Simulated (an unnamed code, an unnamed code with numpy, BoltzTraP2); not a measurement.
## Band extrema and thermoelectric coefficients of MgTlBr3 (invented, perovskite type)

Wanted: the gap, valleys, effective masses and constant-relaxation-time transport of MgTlBr3 (invented, perovskite type).

Program: the unnamed code. Level of theory: DFT PBEsol, scalar-relativistic, plane waves, PAW. Results are calculated unless marked as measured.

Report form: the programs' logs are mostly left out.

## (1) Set-up

The structure is cubic, space group Pm-3m (No. 221). The conventional cell has a = 5.360 Å, b = 5.360 Å, c = 5.360 Å, α = 90.00°, β = 90.00°, γ = 90.00°. Nearest to Tl lie 12 Br at 3.79 Å. Mg has 6 Br at 2.68 Å nearest. Br has 2 Mg at 2.68 Å nearest. Farther neighbours and most contacts between anions are not listed.

## (2) A first look on a coarse mesh

A coarse mesh with broad smearing shows cheaply whether there is a gap and how far the cell is from rest. The later settings follow from it.

input.yaml reads:

```yaml
crystal:
  lattice:
    - [5.36, 0.0, 0.0]
    - [0.0, 5.36, 0.0]
    - [0.0, 0.0, 5.36]
  atoms:
    - { symbol: Tl, position: [0.0, 0.0, 0.0] }
    - { symbol: Mg, position: [0.5, 0.5, 0.5] }
    - { symbol: Br, position: [0.5, 0.5, 0.0] }
    - { symbol: Br, position: [0.5, 0.0, 0.5] }
    - { symbol: Br, position: [0.0, 0.5, 0.5] }
kpoints:
  mp_grid: { grid: [4, 4, 4] }
hamiltonian:
  xc: pbesol
scf:
  occupations: { method: gaussian, width: 0.1 }
output:
  forces: true
  stress: true
  eigenvalues: true
```

Run with:

```
> dft run input.yaml --threads 4 --pin off --max-ram 9216MiB --backend cpu --events-out ev --progress --plain --runs-dir out
```

Run time: 0.73 s. Hardware: 4 threads of AMD EPYC 7R13 (Zen 3), shared host; peak memory 0.47 GiB; 2.2 s of CPU time.

A gap read on the k-mesh alone can miss the band edges.

This step gave:

```
free energy                         : -21422.8590 eV
pressure                            : -1.849 GPa
energy per atom                     : -4284.5718 eV
volume per atom                     : 30.80 Å³
VBM k                               : 0, -0.5, -0.5
CBM k                               : 0, 0, 0
gap on the ground-state mesh        : 2.603 eV
direct gap on the ground-state mesh : 3.207 eV
```

The cell starts stretched (-1.8 GPa), and the mesh shows a gap of 2.60 eV.

## (3) Relaxation

Band edges move by tens of meV for each per cent of volume, so cell and ions are relaxed before anything is read from the bands.

input.yaml, the sections that differ from step 2:

```yaml
scf:
  occupations: { method: gaussian, width: 0.02 }
output:
  forces: true
  stress: true
  eigenvalues: true
  write_density: true
  write_potential: true
  elf: true
  volumetric_format: npy
relax:
  adjacent_minimum: "off"
  f_tol: 0.005
  max_steps: 80
  cell: { stress_tol: 0.05 }
# crystal, kpoints, hamiltonian: as in step 2
```

Wall time 3.9 s (4 threads); peak memory 0.51 GiB.

The steps of the relaxation:

| step | energy less that of the first step (eV) | largest force component (eV/Å) | pressure (GPa) | volume (Å³) |
| --- | --- | --- | --- | --- |
| 1 | 0.0000 | 0.0000 | -1.85 | 153.99 |
| 2 | -0.0572 | 0.0000 | -0.75 | 147.15 |
| 3 | -0.0665 | 0.0000 | 0.11 | 142.86 |
| 4 | -0.0666 | 0.0000 | -0.01 | 143.42 |
| 5* | -0.0653 | 0.0000 | 0.00 | 143.42 |

Relaxation steps marked * repeat the geometry before them on a plane-wave basis chosen anew for their cell, so energy and pressure can jump there.

Forces are held to the 48 operations that the run works with; a distortion that breaks them can't arise in this run.

| conventional cell, symmetrised | before | after | change |
| --- | --- | --- | --- |
| a (Å) | 5.360 | 5.234 | -2.3 % |
| b (Å) | 5.360 | 5.234 | -2.3 % |
| c (Å) | 5.360 | 5.234 | -2.3 % |
| volume (Å³/atom) | 30.80 | 28.68 | -6.9 % |

Final coordinates:

```cif
data_structure
_symmetry_space_group_name_H-M 'P 1'
_symmetry_Int_Tables_number 1
_cell_length_a 5.2344
_cell_length_b 5.2344
_cell_length_c 5.2344
_cell_angle_alpha 90.000
_cell_angle_beta 90.000
_cell_angle_gamma 90.000
_cell_volume 143.42
loop_
_atom_site_label
_atom_site_type_symbol
_atom_site_fract_x
_atom_site_fract_y
_atom_site_fract_z
_atom_site_occupancy
Tl1 Tl 0.00000 0.00000 0.00000 1
Mg2 Mg 0.50000 0.50000 0.50000 1
Br3 Br 0.50000 0.50000 0.00000 1
Br4 Br 0.50000 0.00000 0.50000 1
Br5 Br 0.00000 0.50000 0.50000 1
```

This step gave:

```yaml
free_energy: -21422.9243 eV
pressure: -0.003356 GPa
energy_per_atom: -4284.5849 eV
volume_per_atom: 28.68 Å³
gap_on_the_ground_state_mesh: 2.854 eV
direct_gap_on_the_ground_state_mesh: 3.516 eV
```

Electrostatic potential energy in the ac plane at fractional y = 0.500, with atoms of Mg and Br within 0.2 Å of it. With pseudopotentials it is smooth inside the atoms' cores, unlike the true potential.

Ten even steps from '0' (-72 eV) to '9' (10 eV), each cell a mean:
```
99998400279999
99999743689999
99999988999999
99999999999999
68999887899987
13899743689962
01698610379830
02798621489840
36899866789974
89999988999998
99999999999999
99999876899999
99999621389999
99998300169999
```
Columns run along a (5.2 Å; values clipped at the 3rd and 97th percentile), rows up along c (5.2 Å). Atoms in or near the plane, at fractional coordinates: Mg at (0.50, 0.50), Br at (0.50, 0.00), Br at (0.00, 0.50).

ELF in the ac plane at fractional y = 0.500, with atoms of Mg and Br within 0.2 Å of it. It is the smooth field of the valence electrons, not physical close to the nuclei.

Ten even steps from '0' (0.01) to '9' (0.87), each cell a mean:
```
00169921698400
00038998996100
43014899962014
97411455521268
99841001002699
48972134205996
04982243415981
16982244305992
89961022104899
99621122211489
75202688741136
21026999984001
00159964897300
00279810499400
```
Columns run along a (5.2 Å), rows up along c (5.2 Å). Atoms in or near the plane, at fractional coordinates: Mg at (0.50, 0.50), Br at (0.50, 0.00), Br at (0.00, 0.50).

Valence density in the ac plane at fractional y = 0.500, with atoms of Mg and Br within 0.2 Å of it. It is the smooth field of the valence electrons, not physical close to the nuclei.

Values in e/Å³, 14 rows by 14 columns, each cell a mean:
```
 0  0  0  0  0  1  1  1  1  1  0  0  0  0
 0  0  0  0  0  1  1  1  1  0  0  0  0  0
 0  0  0  0  0  0  1  1  0  0  0  0  0  0
 0  0  0  0  0  0  0  0  0  0  0  0  0  0
 1  1  0  0  0  0  0  0  0  0  0  0  0  1
 1  1  1  0  0  0  4  6  2  0  0  0  1  1
 0  1  1  0  0  1 14 21  6  0  0  1  1  1
 1  1  1  0  0  1  9 14  4  0  0  1  1  1
 1  1  1  0  0  0  1  1  0  0  0  0  1  1
 1  0  0  0  0  0  0  0  0  0  0  0  0  0
 0  0  0  0  0  0  0  0  0  0  0  0  0  0
 0  0  0  0  0  1  1  1  1  0  0  0  0  0
 0  0  0  0  0  1  1  1  1  1  0  0  0  0
 0  0  0  0  1  1  1  0  1  1  0  0  0  0
```
Columns run along a (5.2 Å), rows up along c (5.2 Å). Atoms in or near the plane, at fractional coordinates: Mg at (0.50, 0.50), Br at (0.50, 0.00), Br at (0.00, 0.50).

## (4) Tighter thresholds

The runs that follow take small differences, which need a base closer to rest than an ordinary relaxation gives.

input.yaml reads:

```yaml
crystal:
  lattice:
    - [5.2344102819, 0.0, 0.0]
    - [0.0, 5.2344102819, 0.0]
    - [0.0, 0.0, 5.2344102819]
  atoms:
    - { symbol: Tl, position: [0.0, 0.0, 0.0] }
    - { symbol: Mg, position: [0.5, 0.5, 0.5] }
    - { symbol: Br, position: [0.5, 0.5, 0.0] }
    - { symbol: Br, position: [0.5, 0.0, 0.5] }
    - { symbol: Br, position: [0.0, 0.5, 0.5] }
kpoints:
  mp_grid: { grid: [4, 4, 4] }
hamiltonian:
  xc: pbesol
scf:
  occupations: { method: fixed }
output:
  forces: true
  stress: true
  eigenvalues: true
relax:
  adjacent_minimum: "off"
  f_tol: 0.001
  max_steps: 60
  cell: { stress_tol: 0.01 }
```

Wall time 1.6 s (4 threads); peak memory 0.48 GiB.

Little changed from the start: no atom moved by 0.005 Å and no cell edge by 0.1 %.

## (5) Band mesh and path

A mesh of 10×10×10 points at fixed density shows where the extrema lie and feeds the interpolation.

input.yaml, the sections that differ from step 4:

```yaml
kpoints:
  mp_grid: { grid: [4, 4, 4] }
  band_path:
    path:
      - [[0.0, 0.0, 0.0], [0.0, 0.5, 0.0], [0.5, 0.5, 0.0], [0.0, 0.0, 0.0], [0.5, 0.5, 0.5], [0.0, 0.5, 0.0]]
      - [[0.5, 0.5, 0.5], [0.5, 0.5, 0.0]]
    npoints: 8
scf:
  occupations: { method: gaussian, width: 0.01 }
  n_extra_bands: 11
output:
  eigenvalues: true
  boltztrap: { nscf_kmesh: [10, 10, 10] }
checkpoint:
  read: start.run
  write: ck
  compress: false
  write_wavefunctions: false
  write_every: 100000
# crystal, hamiltonian: as in step 4
# relax: removed
```

Elapsed: 3.5 s, on 4 threads; peak memory 0.48 GiB; 13 s of CPU time.

Numbers from this step:

```yaml
free_energy: -21422.9242 eV
energy_per_atom: -4284.5848 eV
gap_on_the_ground_state_mesh: 2.853 eV
```

Electronic bands along the path, in eV, zero at the Fermi level of the run; v1 is the highest filled band, c1 the lowest empty one:

| point | v4 | v3 | v2 | v1 | c1 | c2 | c3 | c4 |
| --- | --- | --- | --- | --- | --- | --- | --- | --- |
| Γ | -2.31 | -2.09 | -2.09 | -2.09 | 1.43 | 4.29 | 4.29 | 4.29 |
| halfway | -2.41 | -2.25 | -2.12 | -2.12 | 2.42 | 2.77 | 3.75 | 3.75 |
| X | -2.51 | -2.08 | -2.07 | -2.07 | 1.77 | 3.40 | 3.40 | 3.76 |
| halfway | -2.39 | -2.38 | -2.35 | -1.84 | 2.45 | 2.91 | 3.27 | 4.27 |
| M | -2.75 | -2.71 | -2.58 | -1.43 | 2.50 | 3.20 | 3.20 | 5.45 |
| halfway | -2.40 | -2.38 | -2.20 | -1.93 | 2.56 | 3.08 | 3.29 | 3.51 |
| Γ | -2.31 | -2.09 | -2.09 | -2.09 | 1.43 | 4.29 | 4.29 | 4.29 |
| halfway | -2.52 | -1.91 | -1.90 | -1.90 | 2.16 | 3.39 | 3.69 | 3.69 |
| R | -2.57 | -1.43 | -1.43 | -1.43 | 4.20 | 4.20 | 4.20 | 4.39 |
| halfway | -2.82 | -2.03 | -1.87 | -1.76 | 2.81 | 2.92 | 3.84 | 4.30 |
| X | -2.51 | -2.08 | -2.07 | -2.07 | 1.77 | 3.40 | 3.40 | 3.76 |
| jump to R | -2.57 | -1.43 | -1.43 | -1.43 | 4.20 | 4.20 | 4.20 | 4.39 |
| halfway | -2.58 | -1.89 | -1.89 | -1.43 | 3.34 | 3.56 | 3.56 | 5.00 |
| M | -2.75 | -2.71 | -2.58 | -1.43 | 2.50 | 3.20 | 3.20 | 5.45 |

On this path the gap is indirect, 2.85 eV, with the valence top at M and the conduction bottom at Γ. The least direct gap is 3.52 eV.

## (6) Curvature at the band edges

Central differences along 13 directions give the curvature at each extremum. Two step lengths are used, which the caption names.

input.yaml, the sections that differ from step 5:

```yaml
kpoints:
  mp_grid: { grid: [4, 4, 4] }
output:
  eigenvalues: true
  eigenstates:
    kpoints:
      - [0.0, 0.0, 0.0]
      - [0.006664658, 0.0, 0.0]
      - [0.0, 0.006664658, 0.0]
      - [0.0, 0.0, 0.006664658]
      - [0.004712625, 0.004712625, 0.0]
      - [0.004712625, -0.004712625, 0.0]
      - [0.004712625, 0.0, 0.004712625]
      - [0.004712625, 0.0, -0.004712625]
      [... 151 more points cut here ...]
# crystal, hamiltonian, scf, checkpoint: as in step 5
```

Wall time 5 s (4 threads); peak memory 0.67 GiB.

Numbers from this step:

```
gap                             : 2.853 eV
least direct gap at the extrema : 3.516 eV
```

Principal masses from central differences at 0.008 and 0.03 1/Å; none where several bands meet, where no mass tensor could be fitted or where the gap at the point is too small for a parabola. Band extrema:

| band | point | k1 | k2 | k3 | valleys in the zone | degeneracy | E - E_VBM (eV) | direct gap there (eV) | m1 (m_e) | m2 (m_e) | m3 (m_e) | DOS mass of one valley (m_e) | conductivity mass (m_e) | non-parabolicity (1/eV) |
| --- | --- | --- | --- | --- | --- | --- | --- | --- | --- | --- | --- | --- | --- | --- |
| conduction | Γ | 0 | 0 | 0 | 1 | 1 | 2.853 | 3.516 | 0.281 | 0.281 | 0.281 | 0.281 | 0.281 | - |
| conduction | X | 0 | 0 | -0.5 | 3 | 1 | 3.198 | 3.841 | 0.294 | 0.411 | 0.411 | 0.368 | 0.363 | - |
| valence | M | 0 | -0.5 | -0.5 | 3 | 1 | 0 | 3.924 | - | - | - | - | - | - |

Cartesian directions of the cell. Directional masses, by row:

| band | point | branch from the edge | offset from the edge (eV) | m along 100 (m_e) | m along 010 (m_e) | m along 001 (m_e) | m along 110 (m_e) | m along 101 (m_e) | m along 011 (m_e) | m along 111 (m_e) |
| --- | --- | --- | --- | --- | --- | --- | --- | --- | --- | --- |
| conduction | Γ | 1 | 0 | 0.281 | 0.281 | 0.281 | 0.281 | 0.281 | 0.281 | 0.281 |
| conduction | X | 1 | 0 | 0.411 | 0.411 | 0.294 | 0.411 | 0.343 | 0.343 | 0.363 |
| valence | M | 1 | 0 | - | 0.729 | 0.729 | 1.45 | 1.45 | 0.731 | 1.09 |

Band alignment, in eV, zero at the valence-band maximum:

|  | energy (eV) |
| --- | --- |
| conduction Γ | 2.85 |
| conduction X | 3.20 |
| valence M | 0.00 |

The refined gap is 2.853 eV, within a few meV of the value on the ground-state mesh. Spin–orbit coupling is left out, and with these heavy atoms it can move the edges and change the masses.

## (7) Boltzmann transport at constant relaxation time

The bands are interpolated by star functions and summed on a fine mesh. With rigid bands and one relaxation time τ, the Seebeck coefficient is free of τ and the conductivities scale with it.

This step: DFT PBEsol, scalar-relativistic, plane waves, PAW (unnamed code with numpy post-processing).

Numbers from this step:

```yaml
hole_density_of_states_mass_at_300_k: 6.74 m_e, all valleys
electron_density_of_states_mass_at_300_k: 0.275 m_e, all valleys; rough where light
gap_used: 2.853 eV
```

Rigid bands, constant relaxation time; rows that the mesh does not resolve are left out; x, y and z agree. Transport, by row, the first 40 of 48 rows:

| T (K) | doping (cm^-3, + holes) | mu - E_VBM (eV) | S x (uV/K) | sigma/tau x (1/(Ω m s)) | kappa_e/tau x (W/(m K s)) | S² sigma/tau x (W/(m K² s)) | R_H, B along z (cm³/C) | Lorenz number (1e-8 V²/K²) | conductivity mass (m_e) | minority/majority carriers | mean S with tau ~ 1/DOS (uV/K) |
| --- | --- | --- | --- | --- | --- | --- | --- | --- | --- | --- | --- |
| 300 | -1.00e21 | 3.482 | -25.5 | 7.08e19 | 5.13e14 | 4.61e10 | -0.00604 | 2.42 | 0.398 | 1.40e-59 | -4.9 |
| 300 | -3.00e20 | 3.269 | -48.2 | 2.46e19 | 1.83e14 | 5.71e10 | -0.0209 | 2.48 | 0.344 | 1.80e-55 | 1 |
| 300 | -1.00e20 | 3.103 | -47.4 | 8.57e18 | 6.31e13 | 1.93e10 | -0.0621 | 2.45 | 0.329 | 3.30e-52 | -26.3 |
| 300 | -3.00e19 | 2.968 | -89.8 | 2.63e18 | 1.77e13 | 2.12e10 | -0.208 | 2.25 | 0.322 | 2.10e-49 | -55.1 |
| 300 | -1.00e19 | 2.902 | -152.2 | 9.16e17 | 5.69e12 | 2.12e10 | -0.624 | 2.07 | 0.308 | 7.90e-48 | -108.5 |
| 300 | -3.00e18 | 2.856 | -240.2 | 2.83e17 | 1.66e12 | 1.63e10 | -2.08 | 1.96 | 0.299 | 1.60e-46 | -191.1 |
| 300 | -1.00e18 | 2.822 | -329.7 | 9.53e16 | 5.49e11 | 1.04e10 | -6.25 | 1.92 | 0.296 | 1.70e-45 | -278 |
| 300 | -1.00e17 | 2.761 | -525.7 | 9.58e15 | 5.45e10 | 2.65e9 | -62.5 | 1.9 | 0.294 | 1.80e-43 | -472.5 |
| 300 | 1.00e17 | 0.2168 | 894.4 | 2.19e15 | 9.49e9 | 1.76e9 | 49.9 | 1.44 | 1.28 | 1.80e-43 | 883.6 |
| 300 | 1.00e18 | 0.1573 | 696 | 2.19e16 | 9.49e10 | 1.06e10 | 4.99 | 1.44 | 1.28 | 1.80e-45 | 685.2 |
| 300 | 3.00e18 | 0.1288 | 601.4 | 6.58e16 | 2.85e11 | 2.38e10 | 1.66 | 1.44 | 1.28 | 2.00e-46 | 590.6 |
| 300 | 1.00e19 | 0.0975 | 497.6 | 2.19e17 | 9.51e11 | 5.43e10 | 0.499 | 1.45 | 1.29 | 1.80e-47 | 486.9 |
| 300 | 3.00e19 | 0.0685 | 403 | 6.57e17 | 2.87e12 | 1.07e11 | 0.166 | 1.45 | 1.29 | 2.00e-48 | 392.4 |
| 300 | 1.00e20 | 0.0355 | 299.6 | 2.18e18 | 9.70e12 | 1.95e11 | 0.05 | 1.48 | 1.29 | 1.70e-49 | 289.2 |
| 300 | 3.00e20 | 0.0013 | 206.1 | 6.44e18 | 3.03e13 | 2.73e11 | 0.0167 | 1.57 | 1.31 | 1.50e-50 | 196.4 |
| 300 | 1.00e21 | -0.0517 | 110.1 | 2.03e19 | 1.12e14 | 2.46e11 | 0.00504 | 1.84 | 1.39 | 5.70e-52 | 102.4 |
| 600 | -1.00e21 | 3.467 | -55.6 | 6.86e19 | 9.93e14 | 2.12e11 | -0.00602 | 2.41 | 0.411 | 7.10e-30 | -3.1 |
| 600 | -3.00e20 | 3.251 | -87.5 | 2.41e19 | 3.64e14 | 1.85e11 | -0.0208 | 2.52 | 0.351 | 1.60e-27 | -1.5 |
| 600 | -1.00e20 | 3.085 | -105.6 | 8.48e18 | 1.35e14 | 9.45e10 | -0.0623 | 2.65 | 0.332 | 1.20e-25 | -40.9 |
| 600 | -3.00e19 | 2.946 | -163.3 | 2.61e18 | 3.64e13 | 6.95e10 | -0.208 | 2.32 | 0.324 | 5.70e-24 | -106.3 |
| 600 | -1.00e19 | 2.862 | -241.3 | 8.86e17 | 1.16e13 | 5.16e10 | -0.624 | 2.18 | 0.318 | 8.60e-23 | -182 |
| 600 | -3.00e18 | 2.79 | -338.4 | 2.69e17 | 3.41e12 | 3.08e10 | -2.08 | 2.12 | 0.315 | 1.20e-21 | -277.5 |
| 600 | -1.00e18 | 2.73 | -431.1 | 8.99e16 | 1.13e12 | 1.67e10 | -6.25 | 2.1 | 0.314 | 1.10e-20 | -369.7 |
| 600 | -1.00e17 | 2.61 | -628.6 | 9.00e15 | 1.13e11 | 3.56e9 | -62.5 | 2.09 | 0.313 | 1.10e-18 | -566.9 |
| 600 | 1.00e17 | 0.4734 | 958.6 | 2.00e15 | 1.73e10 | 1.84e9 | 49.9 | 1.44 | 1.41 | 1.10e-18 | 947 |
| 600 | 1.00e18 | 0.3544 | 760.1 | 2.00e16 | 1.73e11 | 1.16e10 | 4.99 | 1.44 | 1.41 | 1.10e-20 | 748.6 |
| 600 | 3.00e18 | 0.2975 | 665.5 | 6.00e16 | 5.18e11 | 2.66e10 | 1.66 | 1.44 | 1.41 | 1.30e-21 | 653.9 |
| 600 | 1.00e19 | 0.2351 | 561.8 | 2.00e17 | 1.73e12 | 6.31e10 | 0.499 | 1.44 | 1.41 | 1.10e-22 | 550.2 |
| 600 | 3.00e19 | 0.1778 | 467.1 | 6.00e17 | 5.19e12 | 1.31e11 | 0.166 | 1.44 | 1.41 | 1.20e-23 | 455.6 |
| 600 | 1.00e20 | 0.1137 | 363.6 | 1.99e18 | 1.74e13 | 2.63e11 | 0.0499 | 1.46 | 1.41 | 1.10e-24 | 352.1 |
| 600 | 3.00e20 | 0.0518 | 269.6 | 5.92e18 | 5.32e13 | 4.30e11 | 0.0166 | 1.5 | 1.43 | 1.10e-25 | 258.1 |
| 600 | 1.00e21 | -0.0295 | 168.8 | 1.91e19 | 1.87e14 | 5.45e11 | 0.00494 | 1.63 | 1.47 | 6.80e-27 | 157.3 |
| 900 | -1.00e21 | 3.44 | -83.1 | 6.46e19 | 1.31e15 | 4.46e11 | -0.00607 | 2.26 | 0.436 | 8.10e-20 | -2.3 |
| 900 | -3.00e20 | 3.221 | -124.1 | 2.32e19 | 5.22e14 | 3.57e11 | -0.0208 | 2.5 | 0.365 | 4.60e-18 | -17.7 |
| 900 | -1.00e20 | 3.052 | -162.2 | 8.25e18 | 2.01e14 | 2.17e11 | -0.0625 | 2.71 | 0.342 | 1.20e-16 | -66.9 |
| 900 | -3.00e19 | 2.905 | -230.8 | 2.55e18 | 5.97e13 | 1.36e11 | -0.208 | 2.6 | 0.332 | 2.70e-15 | -146.4 |
| 900 | -1.00e19 | 2.8 | -313.4 | 8.60e17 | 1.96e13 | 8.45e10 | -0.625 | 2.53 | 0.328 | 3.10e-14 | -230.9 |
| 900 | -3.00e18 | 2.7 | -412.6 | 2.59e17 | 5.82e12 | 4.42e10 | -2.08 | 2.49 | 0.326 | 3.80e-13 | -330.6 |
| 900 | -1.00e18 | 2.613 | -506 | 8.66e16 | 1.93e12 | 2.22e10 | -6.25 | 2.48 | 0.325 | 3.50e-12 | -424 |
| 900 | -1.00e17 | 2.433 | -703.8 | 8.67e15 | 1.93e11 | 4.29e9 | -62.5 | 2.48 | 0.325 | 3.60e-10 | -621.9 |

Mean of the diagonal. Seebeck coefficient against p-type doping:

| p-type doping (cm^-3) | 300 K (μV/K) | 600 K (μV/K) | 900 K (μV/K) |
| --- | --- | --- | --- |
| 1.0e17 | 894 | 959 | 997 |
| 1.0e18 | 696 | 760 | 798 |
| 3.0e18 | 601 | 666 | 704 |
| 1.0e19 | 498 | 562 | 600 |
| 3.0e19 | 403 | 467 | 505 |
| 1.0e20 | 300 | 364 | 402 |
| 3.0e20 | 206 | 270 | 307 |
| 1.0e21 | 110 | 169 | 206 |

The density of states has structure finer than the step of the table below, so its rows give means over 0.2 eV, whole bins alone (the curve runs from -1.5 to 4.34 eV). Peaks (eV: height): -1.32: 11.3, -0.88: 11.7, -0.74: 15.3, -0.68: 13.8, 3.88: 4.07, 4.28: 3.63.

The density of states by energy, zero at the valence-band maximum; means over each step:

| energy (eV) | density of states (states/eV/cell) |
| --- | --- |
| -1.4 | 6.78 |
| -1.2 | 7.01 |
| -1.0 | 7.04 |
| -0.8 | 10.6 |
| -0.6 | 9.07 |
| -0.4 | 4.48 |
| -0.2 | 3.26 |
| 0.0 | 1.34 |
| 0.2 | 0 |
| 0.4 | 0 |
| 0.6 | 0 |
| 0.8 | 0 |
| 1.0 | 0 |
| 1.2 | 0 |
| 1.4 | 0 |
| 1.6 | 0 |
| 1.8 | 0 |
| 2.0 | 0 |
| 2.2 | 0 |
| 2.4 | 0 |
| 2.6 | 0 |
| 2.8 | 0.00430 |
| 3.0 | 0.0640 |
| 3.2 | 0.190 |
| 3.4 | 0.508 |
| 3.6 | 1.40 |
| 3.8 | 3.10 |
| 4.0 | 2.47 |
| 4.2 | 2.55 |

Settings: bands on 10×10×10 points, 416 star functions (5 a point), sums on 70×70×70; no shift of the gap.

The thermal density-of-states mass of electrons, 0.28 mₑ, agrees with 0.28 mₑ from the curvature and the valley count.

(Part 1 of 2 ends here.)

[Launcher and loader lines and one remark on files are left out of these logs.]

[Logs are printed without paths, hosts, clocks, repeated set-up lines and the standing remarks that a program may print on its own settings, such as how far it seeks lower states.]

[Hosts, paths, dates, database ids (printed as entryN), source tags and the programs' standing remarks are cut or masked in the printed files.]
